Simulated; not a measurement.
# Amorphous Li3PO4: valence band and core levels, part 2 of 3

Aim: make a small model of amorphous Li3PO4 and see how disorder spreads its core levels and valence spectrum.

DFT, PBE, plane-wave PAW, default files, scalar-relativistic.

So far. Step 5 (Dynamics at 300 K): Beyond half the shortest lattice vector, 3.5 Å, g(r) counts periodic images.

## 6. Relaxation

The quenched cell is relaxed to a local minimum.

Input file input.yaml:

```yaml
crystal:
  lattice:
    - [7.0445875926, 0.0, 0.0]
    - [0.0, 7.0445875926, 0.0]
    - [0.0, 0.0, 7.0445875926]
  atoms:
    - { symbol: Li, position: [0.608021446, 0.6859670391, 0.7206854129] }
    - { symbol: Li, position: [0.1734929585, 0.2776663755, 0.7058738886] }
    - { symbol: Li, position: [0.1167420427, 0.7421187565, 0.996270221] }
    - { symbol: Li, position: [0.1888317763, 0.1073792997, 0.2164320875] }
    - { symbol: Li, position: [0.0279705739, 0.5421027637, 0.48898221] }
    - { symbol: Li, position: [0.7062035172, 0.9474347918, 0.5097760591] }
    - { symbol: Li, position: [0.8292755129, 0.7294582296, 0.1934848455] }
    - { symbol: Li, position: [-0.1432267491, 0.1680931485, 0.222166589] }
[... 20 atom lines left out ...]
    - { symbol: O, position: [0.7226035977, 0.6161850287, 0.9497173551] }
    - { symbol: O, position: [0.6046754333, 0.2238353725, 0.3849756341] }
    - { symbol: O, position: [-6.51286e-05, 0.4677598608, 0.7698910792] }
    - { symbol: O, position: [-0.0476533054, 0.1036031752, 0.4975278768] }
kpoints:
  mp_grid: { grid: [2, 2, 2] }
scf:
  occupations: { method: fermi_dirac, width: 0.03 }
  n_extra_bands: 24
hamiltonian:
  xc: pbe
  pseudopotentials: { kind: paw }
output:
  forces: true
relax:
  f_tol: 0.05
  max_steps: 60
```

Command:

```console
$ dft run input.yaml --threads 3 --pin off --max-ram 8192MiB --backend cpu --events-out ev --progress --plain --runs-dir out
```

Elapsed: 49 s, on 3 threads of Intel Xeon at 2.80GHz (Skylake/Cascade Lake), shared host; peak memory 1 GiB; 2.2 min of CPU time.

Relaxation path:

| step | energy less that of the first step (eV) | largest force component (eV/Å) |
| --- | --- | --- |
| 1 | 0.0000 | 2.1887 |
| 2 | -0.9827 | 1.2545 |
| 3 | -1.5646 | 0.5284 |
| 4 | -1.7347 | 0.5231 |
| 5 | -1.8254 | 0.2091 |
| 6 | -1.8805 | 0.1807 |
| 7 | -1.9143 | 0.2085 |
| 8 | -1.9289 | 0.1476 |
| 9 | -1.9173 | 0.2427 |
| 10 | -1.9405 | 0.0716 |
| 11 | -1.9365 | 0.1311 |
| 12 | -1.9446 | 0.0370 |

Relaxation steps 9, 11 were tried and not accepted.

The atoms that moved most (Å):

| atom | dx | dy | dz | length |
| --- | --- | --- | --- | --- |
| Li6 | -0.630 | 0.349 | 0.036 | 0.721 |
| O18 | -0.503 | 0.335 | -0.314 | 0.681 |
| O28 | -0.417 | 0.025 | -0.133 | 0.438 |
| O32 | -0.411 | -0.001 | 0.129 | 0.430 |
| Li11 | 0.274 | 0.312 | 0.104 | 0.428 |
| Li1 | 0.363 | -0.008 | -0.098 | 0.376 |
| O22 | -0.056 | -0.328 | 0.110 | 0.350 |
| Li12 | -0.055 | -0.120 | 0.300 | 0.328 |

Final coordinates:

```cif
data_structure
_symmetry_space_group_name_H-M 'P 1'
_symmetry_Int_Tables_number 1
_cell_length_a 7.0446
_cell_length_b 7.0446
_cell_length_c 7.0446
_cell_angle_alpha 90.000
_cell_angle_beta 90.000
_cell_angle_gamma 90.000
_cell_volume 349.60
loop_
_atom_site_label
_atom_site_type_symbol
_atom_site_fract_x
_atom_site_fract_y
_atom_site_fract_z
_atom_site_occupancy
Li1 Li 0.65953 0.68480 0.70684 1
Li2 Li 0.19549 0.26352 0.71564 1
Li3 Li 0.13858 0.75732 0.02806 1
Li4 Li 0.19158 0.10411 0.23351 1
Li5 Li 0.05943 0.51708 0.48113 1
Li6 Li 0.61670 0.99693 0.51492 1
Li7 Li 0.84889 0.73988 0.19356 1
Li8 Li 0.84149 0.13852 0.23341 1
Li9 Li 0.54203 0.37062 0.94153 1
Li10 Li 0.87583 0.00612 0.91032 1
Li11 Li 0.45939 0.82761 0.25100 1
Li12 Li 0.78647 0.27484 0.68287 1
P13 P 0.48610 0.38759 0.45331 1
P14 P 0.43707 0.96492 0.91706 1
P15 P 0.17294 0.85023 0.57209 1
P16 P 0.90237 0.46368 0.95527 1
O17 O 0.35426 0.17113 0.91889 1
O18 O 0.67511 0.71397 0.40558 1
O19 O 0.04135 0.51127 0.11809 1
O20 O 0.61437 0.95610 0.78161 1
O21 O 0.99853 0.94582 0.13386 1
O22 O 0.27145 0.35640 0.44650 1
O23 O 0.80151 0.26710 0.97634 1
O24 O 0.27448 0.82626 0.78656 1
O25 O 0.03254 0.03071 0.65850 1
O26 O 0.32308 0.94992 0.44450 1
O27 O 0.56087 0.42714 0.65462 1
O28 O 0.51598 0.58815 0.33468 1
O29 O 0.74155 0.61513 0.95690 1
O30 O 0.59904 0.23277 0.35212 1
O31 O 0.99962 0.45692 0.75501 1
O32 O 0.89407 0.10344 0.51577 1
```

This step gave:

- free energy: -14578.5751 eV
- Fermi energy: 5.015 eV

The relaxation ends 61 meV an atom lower, with a largest force component of 0.037 eV/Å.

## 7. Valence states

First the ground state, then the DOS by atom and shell, which the cross sections turn into spectra.

Input file input.yaml:

```yaml
crystal:
  lattice:
    - [7.0445875926, 0.0, 0.0]
    - [0.0, 7.0445875926, 0.0]
    - [0.0, 0.0, 7.0445875926]
  atoms:
    - { symbol: Li, position: [0.6595260823, 0.6847998251, 0.7068364391] }
    - { symbol: Li, position: [0.1954855062, 0.263521193, 0.7156405747] }
    - { symbol: Li, position: [0.1385798286, 0.7573245754, 1.0280618131] }
    - { symbol: Li, position: [0.1915836164, 0.1041106693, 0.2335074048] }
    - { symbol: Li, position: [0.0594298754, 0.5170797565, 0.4811262211] }
    - { symbol: Li, position: [0.6167037398, 0.9969311018, 0.5149198748] }
    - { symbol: Li, position: [0.8488904919, 0.7398759048, 0.1935586518] }
    - { symbol: Li, position: [-0.1585103903, 0.1385210128, 0.2334145627] }
[... 20 atom lines left out ...]
    - { symbol: O, position: [0.7415525566, 0.6151304258, 0.956898193] }
    - { symbol: O, position: [0.5990388344, 0.2327660662, 0.3521207333] }
    - { symbol: O, position: [-0.000377511, 0.456921924, 0.7550051786] }
    - { symbol: O, position: [-0.1059251155, 0.1034449163, 0.515771624] }
kpoints:
  mp_grid: { grid: [2, 2, 2] }
scf:
  occupations: { method: fermi_dirac, width: 0.03 }
  n_extra_bands: 24
hamiltonian:
  xc: pbe
  pseudopotentials: { kind: paw }
output:
  forces: true
  stress: true
  efg: { contact_densities: true }
  dos:
    projected:
      site_lists:
        Li: [0, 1, 2, 3, 4, 5, 6, 7, 8, 9, 10, 11]
        P: [12, 13, 14, 15]
        O: [16, 17, 18, 19, 20, 21, 22, 23, 24, 25, 26, 27, 28, 29, 30, 31]
    de: 0.05
    e_range: [-30, 12]
    method: { smearing: { sigma: 0.15, scheme: gaussian } }
  write_density: true
  write_potential: true
  elf: true
  volumetric_format: npy
```

Wall time 11 s (3 threads); peak memory 1 GiB; 29 s of CPU time.

A gap read on the k-mesh alone can miss the band edges.

Numbers from this step:

- pressure: 1.280 GPa
- gap on the k-mesh: 2.461 eV
- zero of energy: valence-band maximum
- share of occupied states in no projected shell: 0.0145 of the occupied states in the window

The DOS has structure finer than the step of the table below, so its rows give means over 1 eV, whole bins alone (the curve runs from -24.4 to 8.76 eV). Peaks (eV: height): total -19.0: 17.4, -3.6: 21.9, -2.8: 18.7, -2.0: 17.9; O 2p -5.6: 12.4, -3.6: 19.6, -2.8: 17.6, -2.0: 16.8; P 3p -19.0: 2.94, -18.5: 2.81, 7.9: 2.99, 8.5: 2.73; O 2s -20.7: 8.90, -19.0: 13.4, -18.4: 13.5, -14.6: 6.12; P 3s -21.0: 1.78, -20.7: 1.74, -10.4: 1.80, -8.3: 1.41.

* holds the states left over by the projection beside any projected weight of its own. The DOS by E, zero at the valence-band maximum; means over each step; values in states/eV/cell:

| E (eV) | total | O 2p | P 3p | O 2s | P 3s | Li 2s | Li 2p* |
| --- | --- | --- | --- | --- | --- | --- | --- |
| -23 | 0.981 | 0.0820 | 0.0272 | 0.699 | 0.111 | 0.0584 | 0 |
| -22 | 3.02 | 0.232 | 0.121 | 2.22 | 0.255 | 0.178 | 0 |
| -21 | 5.73 | 0.433 | 0.240 | 3.73 | 0.984 | 0.313 | 0 |
| -20 | 1.86 | 0.102 | 0.146 | 1.31 | 0.234 | 0.0577 | 0 |
| -19 | 10.0 | 0.228 | 1.68 | 7.73 | 0.0865 | 0.212 | 0 |
| -18 | 4.40 | 0.0857 | 0.718 | 3.49 | 0.00158 | 0.0761 | 0 |
| -17 | 0.844 | 0.0940 | 0.0426 | 0.678 | 0.00660 | 0.0185 | 0 |
| -16 | 3.15 | 0.375 | 0.134 | 2.52 | 0.0438 | 0.0679 | 0 |
| -15 | 1.86 | 0.00384 | 0.00183 | 1.67 | 0.00161 | 0.170 | 0 |
| -14 | 0.149 | 2.5e-4 | 1.3e-4 | 0.135 | 1.2e-4 | 0.0137 | 0 |
| -13 | 0 | 0 | 0 | 0 | 0 | 0 | 0 |
| -12 | 0 | 0 | 0 | 0 | 0 | 0 | 0 |
| -11 | 0.757 | 0.391 | 0.0606 | 0.100 | 0.191 | 0.00803 | 0.00583 |
| -10 | 1.25 | 0.646 | 0.0998 | 0.166 | 0.314 | 0.0131 | 0.00963 |
| -9 | 2.22 | 1.36 | 0.0652 | 0.462 | 0.273 | 0.0425 | 0.0177 |
| -8 | 3.98 | 2.29 | 0.119 | 0.773 | 0.664 | 0.101 | 0.0313 |
| -7 | 7.48 | 5.51 | 0.939 | 0.600 | 0.186 | 0.169 | 0.0751 |
| -6 | 12.9 | 9.64 | 1.80 | 0.899 | 0.0661 | 0.320 | 0.155 |
| -5 | 7.86 | 6.53 | 0.673 | 0.317 | 0.0321 | 0.195 | 0.115 |
| -4 | 14.5 | 12.6 | 0.753 | 0.196 | 0.0989 | 0.421 | 0.387 |
| -3 | 16.0 | 14.8 | 0.336 | 0.0970 | 0.0447 | 0.302 | 0.414 |
| -2 | 14.7 | 13.7 | 0.243 | 0.0850 | 0.200 | 0.207 | 0.262 |
| -1 | 9.77 | 8.30 | 0.517 | 0.0594 | 0.302 | 0.346 | 0.246 |
| 0 | 4.63 | 3.89 | 0.292 | 0.0189 | 0.153 | 0.135 | 0.136 |
| 1 | 0 | 0 | 0 | 0 | 0 | 0 | 0 |
| 2 | 0.967 | 0.730 | 0.0382 | 0.102 | 0.00974 | 0.0457 | 0.0411 |
| 3 | 2.01 | 1.42 | 0.143 | 0.227 | 0.0144 | 0.114 | 0.0897 |
| 4 | 3.95 | 1.32 | 1.19 | 0.387 | 0.0303 | 0.479 | 0.555 |
| 5 | 5.74 | 0.878 | 1.57 | 0.499 | 0.141 | 1.47 | 1.19 |
| 6 | 5.29 | 0.650 | 0.845 | 0.379 | 0.278 | 1.82 | 1.31 |
| 7 | 9.17 | 1.20 | 1.76 | 0.468 | 0.535 | 2.09 | 3.12 |
| 8 | 11.2 | 1.57 | 2.56 | 0.531 | 0.625 | 1.79 | 4.12 |

Sums over each group's atoms; a table of it gives point samples, which can step over narrow peaks. Table of DOS of the group by E, zero at the valence-band maximum; values in states/eV:

| E (eV) | O: O 2p | P: P 3p | O: O 2s | P: P 3s | Li: Li 2s |
| --- | --- | --- | --- | --- | --- |
| -23 | 7.4e-5 | 2.5e-5 | 6.3e-4 | 1.0e-4 | 5.3e-5 |
| -22 | 0.470 | 0.299 | 4.80 | 0.446 | 0.377 |
| -21 | 0.591 | 0.0504 | 3.94 | 1.55 | 0.542 |
| -20 | 0.00170 | 0.00255 | 0.0224 | 0.00397 | 1.0e-3 |
| -19 | 0.356 | 2.79 | 12.7 | 0.0940 | 0.346 |
| -18 | 0.0106 | 0.0812 | 0.397 | 9.7e-5 | 0.00603 |
| -17 | 4.2e-5 | 1.9e-5 | 3.0e-4 | 2.9e-6 | 8.2e-6 |
| -16 | 0.356 | 0.110 | 2.29 | 0.0503 | 0.0617 |
| -15 | 3.8e-4 | 2.0e-4 | 0.206 | 1.9e-4 | 0.0210 |
| -14 | 0 | 0 | 3.1e-5 | 0 | 3.2e-6 |
| -13 | 0 | 0 | 0 | 0 | 0 |
| -12 | 0 | 0 | 0 | 0 | 0 |
| -11 | 1.1e-4 | 1.8e-5 | 2.9e-5 | 5.5e-5 | 0 |
| -10 | 0.0102 | 0.00159 | 0.00263 | 0.00499 | 2.0e-4 |
| -9 | 1.86 | 0.0833 | 0.646 | 0.342 | 0.0563 |
| -8 | 3.09 | 0.0507 | 1.25 | 0.821 | 0.158 |
| -7 | 5.15 | 0.869 | 0.476 | 0.258 | 0.148 |
| -6 | 9.40 | 1.81 | 0.909 | 0.0343 | 0.321 |
| -5 | 7.05 | 0.559 | 0.227 | 0.0230 | 0.199 |
| -4 | 12.9 | 0.762 | 0.228 | 0.103 | 0.503 |
| -3 | 15.7 | 0.357 | 0.0927 | 0.0370 | 0.283 |
| -2 | 16.3 | 0.299 | 0.111 | 0.275 | 0.215 |
| -1 | 6.18 | 0.455 | 0.0525 | 0.262 | 0.284 |
| 0 | 4.90 | 0.239 | 0.0189 | 0.104 | 0.126 |
| 1 | 0 | 0 | 0 | 0 | 0 |
| 2 | 8.6e-4 | 4.8e-5 | 1.2e-4 | 1.2e-5 | 5.8e-5 |
| 3 | 0.0105 | 0.00107 | 0.00167 | 1.2e-4 | 9.3e-4 |
| 4 | 1.27 | 2.15 | 0.487 | 0.0147 | 0.524 |
| 5 | 1.05 | 1.99 | 0.587 | 0.153 | 1.65 |
| 6 | 0.489 | 0.562 | 0.300 | 0.258 | 1.69 |
| 7 | 1.11 | 1.71 | 0.385 | 0.444 | 1.96 |
| 8 | 1.61 | 2.64 | 0.551 | 0.642 | 1.93 |

Simulated valence spectra by photon energy, shown to 13 eV, since a deeper line would dwarf them at some energies; the 100 % can be that line's tail at the edge; this run's widths, added to any smearing of the DOS itself: Gaussian 0.1 eV, Lorentzian 0.05 eV. The intensity by binding energy, zero at the valence-band maximum; values in % of the maximum within 13 eV:

| binding energy (eV) | 21.2 eV | 100 eV | 1486.7 eV | 5950 eV | 8047.8 eV |
| --- | --- | --- | --- | --- | --- |
| -1.0 | 0.368 | 0.374 | 0.213 | 0.141 | 0.137 |
| -0.5 | 0.820 | 0.827 | 0.436 | 0.284 | 0.278 |
| 0.0 | 24.5 | 24.4 | 10.8 | 6.27 | 6.08 |
| 0.5 | 52.2 | 52.5 | 30.0 | 21.8 | 21.7 |
| 1.0 | 35.0 | 35.3 | 20.6 | 15.0 | 14.9 |
| 1.5 | 63.3 | 63.0 | 25.7 | 14.3 | 13.8 |
| 2.0 | 84.4 | 84.2 | 33.7 | 18.2 | 17.4 |
| 2.5 | 52.2 | 51.7 | 16.8 | 5.78 | 5.08 |
| 3.0 | 82.9 | 82.1 | 26.6 | 8.60 | 7.41 |
| 3.5 | 82.8 | 82.5 | 31.2 | 13.1 | 11.9 |
| 4.0 | 68.9 | 69.3 | 31.5 | 15.2 | 14.0 |
| 4.5 | 23.3 | 23.8 | 13.0 | 6.64 | 6.13 |
| 5.0 | 38.0 | 39.0 | 21.7 | 11.1 | 10.2 |
| 5.5 | 57.8 | 62.7 | 55.2 | 34.7 | 32.4 |
| 6.0 | 51.6 | 57.0 | 54.9 | 34.5 | 32.1 |
| 6.5 | 41.7 | 46.4 | 48.7 | 33.3 | 31.6 |
| 7.0 | 27.8 | 31.1 | 35.6 | 27.6 | 26.7 |
| 7.5 | 12.0 | 13.9 | 18.4 | 14.3 | 13.8 |
| 8.0 | 16.2 | 23.9 | 71.2 | 70.5 | 70.2 |
| 8.5 | 9.38 | 13.1 | 38.5 | 40.4 | 40.8 |
| 9.0 | 10.5 | 14.8 | 38.8 | 36.9 | 36.5 |
| 9.5 | 1.43 | 2.00 | 5.12 | 4.88 | 4.84 |
| 10.0 | 0.545 | 0.757 | 2.17 | 2.28 | 2.30 |
| 10.5 | 14.8 | 21.2 | 69.4 | 76.9 | 78.2 |
| 11.0 | 0.301 | 0.429 | 1.27 | 1.33 | 1.34 |
| 11.5 | - | 0.187 | 0.530 | 0.505 | 0.500 |
| 12.0 | - | 0.143 | 0.432 | 0.391 | 0.383 |
| 12.5 | - | 0.130 | 0.447 | 0.392 | 0.380 |

Maxima picked by a test of local sharpness, so broad peaks and shoulders can be missing; peaks within 0.45 eV of a curve's cut are left out. Valence peaks, by row, the first 40 of 68 rows:

| photon energy (eV) | binding energy (eV) | height (% of the maximum within 13 eV) | main shell | its share (%) |
| --- | --- | --- | --- | --- |
| 21.2 | 10.47 | 16.93 | O 2p | 94.31 |
| 21.2 | 9.169 | 19.5 | O 2p | 97.36 |
| 21.2 | 8.119 | 22.7 | O 2p | 96.81 |
| 21.2 | 7.319 | 25.21 | O 2p | 95.63 |
| 21.2 | 6.619 | 45.11 | O 2p | 95.56 |
| 21.2 | 5.669 | 65.21 | O 2p | 95.53 |
| 21.2 | 3.669 | 100 | O 2p | 98.26 |
| 21.2 | 2.819 | 89.36 | O 2p | 99.13 |
| 21.2 | 2.019 | 85.25 | O 2p | 99.1 |
| 21.2 | 1.719 | 83.68 | O 2p | 99.02 |
| 21.2 | 0.5193 | 53.89 | O 2p | 96.96 |
| 21.2 | 0.06926 | 29.19 | O 2p | 97.93 |
| 100 | 20.72 | 54.48 | O 2s | 83.49 |
| 100 | 19.02 | 75.29 | O 2s | 90.79 |
| 100 | 18.47 | 77.11 | O 2s | 91.6 |
| 100 | 16.47 | 31.24 | O 2s | 86.77 |
| 100 | 15.82 | 30.87 | O 2s | 85.7 |
| 100 | 14.67 | 30.26 | O 2s | 98.89 |
| 100 | 8.119 | 33.38 | O 2p | 64.83 |
| 100 | 6.619 | 50.52 | O 2p | 84.02 |
| 100 | 5.669 | 71.61 | O 2p | 85.65 |
| 100 | 3.669 | 100 | O 2p | 96.74 |
| 100 | 2.819 | 88.51 | O 2p | 98.54 |
| 100 | 2.019 | 84.96 | O 2p | 97.9 |
| 100 | 1.719 | 83.37 | O 2p | 97.85 |
| 100 | 0.5193 | 54.14 | O 2p | 95.02 |
| 1487 | 22.52 | 178.3 | O 2s | 88.05 |
| 1487 | 22.02 | 179.6 | O 2s | 92.01 |
| 1487 | 21.02 | 193.7 | O 2s | 76.05 |
| 1487 | 20.72 | 352 | O 2s | 85.3 |
| 1487 | 19.62 | 185.5 | O 2s | 86.8 |
| 1487 | 19.02 | 466.3 | O 2s | 96.78 |
| 1487 | 18.47 | 478.6 | O 2s | 97.44 |
| 1487 | 16.47 | 182.6 | O 2s | 98 |
| 1487 | 15.82 | 179.7 | O 2s | 97.21 |
| 1487 | 14.67 | 198 | O 2s | 99.77 |
| 1487 | 10.47 | 79.23 | P 3s | 55.45 |
| 1487 | 9.169 | 72.15 | O 2s | 64.88 |
| 1487 | 8.119 | 100 | O 2s | 59.27 |
| 1487 | 5.669 | 67.57 | O 2s | 60.05 |

The intensity has structure finer than the step of the table below, so its rows give means over 1 eV, whole bins alone (the curve runs from -24.4 to 1.46 eV). Peaks (eV: height): P K-beta -18.6: 100.0, -5.8: 95.8, -0.5: 32.3; P K-beta, E along x -18.5: 111, -6.0: 103; P K-beta, E along y -18.5: 88.8, -5.7: 91.1, -3.8: 54.9, -1.2: 35.8; P K-beta, E along z -18.8: 108, -5.9: 98.9, -0.5: 49.4; P L2,3 -20.7: 98.6, -19.6: 42.2, -10.4: 87.7, -8.2: 84.9.

Shapes are the site's partial DOS without matrix elements, which overweights lines from ligand s bands. The intensity by emission energy less the core level's binding energy, zero at the valence-band maximum; means over each step; 7 of 9 lines; values in % of the unpolarised maximum:

| emission energy less the core level's binding energy (eV) | P K-beta | P K-beta, E along x | P K-beta, E along y | P K-beta, E along z | P L2,3 | O K | O K, E along x |
| --- | --- | --- | --- | --- | --- | --- | --- |
| -23 | 3.29 | 1.66 | 5.78 | 2.42 | 7.60 | 0.556 | 0.741 |
| -22 | 7.94 | 4.09 | 13.4 | 6.36 | 17.2 | 1.38 | 1.54 |
| -21 | 13.6 | 12.6 | 12.4 | 15.7 | 62.7 | 2.30 | 2.72 |
| -20 | 21.1 | 25.1 | 17.4 | 20.7 | 17.0 | 0.851 | 1.06 |
| -19 | 81.6 | 92.4 | 64.0 | 88.3 | 6.77 | 1.40 | 1.70 |
| -18 | 44.9 | 54.4 | 41.6 | 38.6 | 0.238 | 0.617 | 0.692 |
| -17 | 8.69 | 7.47 | 11.0 | 7.61 | 0.525 | 0.711 | 0.803 |
| -16 | 8.25 | 7.04 | 11.3 | 6.43 | 2.86 | 2.06 | 2.98 |
| -15 | 2.59 | 2.79 | 2.79 | 2.19 | 0.200 | 0.267 | 0.348 |
| -14 | 1.40 | 1.41 | 1.47 | 1.32 | 0.0619 | 0.169 | 0.177 |
| -13 | 1.24 | 1.19 | 1.35 | 1.19 | 0.0623 | 0.205 | 0.207 |
| -12 | 1.55 | 1.40 | 1.82 | 1.44 | 0.130 | 0.313 | 0.311 |
| -11 | 5.33 | 4.24 | 7.50 | 4.24 | 13.6 | 2.86 | 2.79 |
| -10 | 7.18 | 5.49 | 10.3 | 5.72 | 20.4 | 4.41 | 4.23 |
| -9 | 7.65 | 5.82 | 10.7 | 6.45 | 19.7 | 8.96 | 7.90 |
| -8 | 15.5 | 12.7 | 17.8 | 15.9 | 42.4 | 14.4 | 14.4 |
| -7 | 53.9 | 52.1 | 56.2 | 53.5 | 12.2 | 31.8 | 36.7 |
| -6 | 90.2 | 97.3 | 81.1 | 92.3 | 4.66 | 55.1 | 55.5 |
| -5 | 51.5 | 46.5 | 49.4 | 58.7 | 2.35 | 41.6 | 44.8 |
| -4 | 41.0 | 23.6 | 49.4 | 50.1 | 6.43 | 71.3 | 67.0 |
| -3 | 24.9 | 18.6 | 29.6 | 26.5 | 3.26 | 85.8 | 80.7 |
| -2 | 19.1 | 17.1 | 24.8 | 15.4 | 13.3 | 79.2 | 73.2 |
| -1 | 28.4 | 15.0 | 34.0 | 36.0 | 20.1 | 50.2 | 52.6 |
| 0 | 17.6 | 7.62 | 19.9 | 25.1 | 10.1 | 23.7 | 17.5 |

Window up to 8.8 eV. Shell moments, by row:

| element | shell | occupied states an atom | centre of occupied part (eV) | rms width of occupied part (eV) | centre up to the window's top (eV) | rms width up to the window's top (eV) |
| --- | --- | --- | --- | --- | --- | --- |
| Li | 2s | 0.2855 | -9.148 | 7.669 | 1.942 | 8.308 |
| O | 2s | 1.747 | -17.26 | 4.622 | -15.21 | 7.929 |
| O | 2p | 5.082 | -4.083 | 3.15 | -3.211 | 4.114 |
| P | 3s | 1.062 | -12.27 | 7.607 | -6.426 | 10.96 |
| P | 3p | 2.255 | -9.766 | 6.962 | -1.709 | 9.589 |
| Li | 2p* | 0.1546 | -3.312 | 2.066 | 5.68 | 3.841 |

ELF in the ab plane at fractional z = 0.942, with atoms of Li and P and O within 0.2 Å of it. It is the smooth field of the valence electrons, not physical close to the nuclei.

Ten even steps from '0' (0.00) to '9' (0.96), each cell a mean:
```
22000132003433202640
32001245445432100001
21001235786311000002
00001223575200010001
00100211231002454200
00000110000036887510
00000000000268778631
21000000000478647742
32100000000478768733
32100000000146777301
32100000002201233000
32000000039930135311
21000022029941578753
10001466414514876773
00004788850006876773
00026887884004888873
00026875774101478741
00014777773100122100
00002567753211001430
01000244203432104971
```
Columns run along a (7.0 Å), rows up along b (7.0 Å). Atoms in or near the plane, at fractional coordinates: Li at (0.54, 0.37), P at (0.44, 0.96), P at (0.90, 0.46), O at (0.35, 0.17), O at (0.74, 0.62).

Electrostatic potential energy in the ab plane at fractional z = 0.942, with atoms of Li and P and O within 0.2 Å of it. With pseudopotentials it is smooth inside the atoms' cores, unlike the true potential.

Values in eV, 11 rows by 16 columns, each cell a mean:
```
  7   8   8   7   2 -18 -48 -51 -33  -1   6   7   4  -7 -11   0
  7   5   3   4   4   0 -12 -15  -4   5   8   9   8   6   6   7
  5  -1  -6   0   5   6   6   6   7   8   9   8   8   8   8   7
  5   3   2   4   6   7   8   8   8   9   1 -24 -28  -4   6   5
  0   6   7   8   8   8   7   7   7   8  -1 -31 -38 -21 -19 -13
-13   4   8   9   8   7   6   3  -1   1   5   2  -9 -40 -52 -49
 -7   5   8   9   8   7   5  -7 -26 -22  -3   4  -3 -28 -42 -35
  5   7   8   9   8   6   4  -1 -14 -12   1  -1 -30 -34 -10   1
  8   8   9   9  -5 -31 -28  -1   5   6   7   2 -22 -23  -1   8
  8   9   9   9  -4 -31 -31  -6   3   6   8   8   5   2   2   5
  7   9   9   8   4 -11 -36 -41 -21   1   7   7   1 -16 -21  -5
```
Columns run along a (7.0 Å; values clipped at the 3rd and 97th percentile), rows up along b (7.0 Å). Atoms in or near the plane, at fractional coordinates: Li at (0.54, 0.37), P at (0.44, 0.96), P at (0.90, 0.46), O at (0.35, 0.17), O at (0.74, 0.62).

(Continued in part 3 of 3.)

[Logs are printed without paths, hosts, clocks, repeated set-up lines and the standing remarks that a program may print on its own settings, such as how far it seeks lower states.]

[Hosts, paths, dates, database ids (printed as entryN), source tags and the programs' standing remarks are cut or masked in the printed files.]

[Maps of the electrostatic potential energy from the program leave out the sawtooth potential of an applied field or a dipole correction, so their vacuum need not be flat; work functions include it.]
